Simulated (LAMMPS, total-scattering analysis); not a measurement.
# Cs(Br0.32,I0.68): a series in atoms

Each member is made by classical molecular dynamics (LAMMPS) with the embedded-ion method for alkali halides (Zhou, file ffield.eim of the LAMMPS distribution), cooled at 200 K/ps (100 K/ps at least while the volume is held), and sampled at 1600 K. Composition: Cs 50.0, Br 16.0, I 34.0 atom %.

The totals are in Faber–Ziman form. Below 4 Å⁻¹ the partials are summed on each cell's reciprocal vectors and folded with a narrow Gaussian, which lowers sharp peaks; above it they are tapered transforms of g(r). In small cells such peak positions are good to about 0.1 Å⁻¹. X-rays take neutral-atom form factors, neutrons coherent lengths (Cs 5.42, Br 6.79, I 5.28 fm). G(r) = 4πrρ₀[g(r) − 1] carries the resolution of a Lorch-windowed transform up to 20 Å⁻¹. The patterns are simulated, not measured. The cell is small: beyond half the box only the part of each shell inside it is counted, and low-Q values rest on few vectors. The embedded-ion model was fitted to crystals and melts far too high, so its liquids freeze or slow down where the real salt flows.

| atoms | state | density (g/cm³) | first clear X-ray maximum (Å⁻¹) | its height (X-ray) | first clear neutron maximum (Å⁻¹) | its height (neutron) | Cs–Br (Å) | Br around Cs | Cs–I (Å) | wall time |
| --- | --- | --- | --- | --- | --- | --- | --- | --- | --- | --- |
| 100 | viscous | 3.916 | 1.89 | 2.35 | 1.89 | 2.32 | 3.58 | 1.97 | 3.80 | 5.7 s |
| 300 | viscous | 3.891 | 1.92 | 2.55 | 1.93 | 2.53 | 3.60 | 2.08 | 3.82 | 15 s |
| 900 | viscous | 3.859 | 1.92 | 2.37 | 1.93 | 2.34 | 3.58 | 1.97 | 3.78 | 45 s |
| 2400 | viscous | 3.886 | 1.91 | 2.29 | 1.91 | 2.25 | 3.60 | 2.02 | 3.79 | 120 s |

The neutron S(Q):

```tsv
Q (Å⁻¹)	100	300	900	2400
0.8	0.07	0.08	0.07	0.07
1.1	0.08	0.08	0.08	0.08
1.4	0.26	0.23	0.22	0.22
1.7	1.15	1.17	1.19	1.16
2.0	2.12	2.29	2.14	2.03
2.3	0.75	0.81	0.80	0.81
2.6	0.79	0.78	0.77	0.78
2.9	0.80	0.81	0.82	0.81
3.2	0.84	0.83	0.82	0.85
3.5	1.19	1.18	1.22	1.22
3.8	1.25	1.26	1.24	1.24
4.1	0.95	0.93	0.95	0.95
4.4	0.88	0.88	0.89	0.89
4.7	0.88	0.89	0.88	0.88
5.0	0.99	0.99	0.98	0.98
5.3	1.15	1.12	1.12	1.13
5.6	1.08	1.09	1.09	1.09
5.9	0.95	0.96	0.97	0.96
6.2	0.93	0.93	0.92	0.92
6.5	0.95	0.95	0.95	0.95
6.8	1.03	1.02	1.02	1.02
7.1	1.06	1.06	1.06	1.07
7.4	1.03	1.03	1.03	1.03
7.7	0.97	0.97	0.97	0.97
8.0	0.96	0.96	0.96	0.96
```

Times are on 1 thread of Arm Neoverse V1, on a shared host.

The transform reaches only 11.7 Å in the smallest cell and 16.0 Å in the largest, and the reciprocal vectors start at 0.36 and 0.13 Å⁻¹, so low-Q values of the small cells are sparse and noisy. Each member is one run, so shifts of a few hundredths of an Å, 0.1 to 0.2 in peak height or 1 % in density may be noise.

[Logs are printed without paths, hosts, clocks, repeated set-up lines and the standing remarks that a program may print on its own settings, such as how far it seeks lower states.]
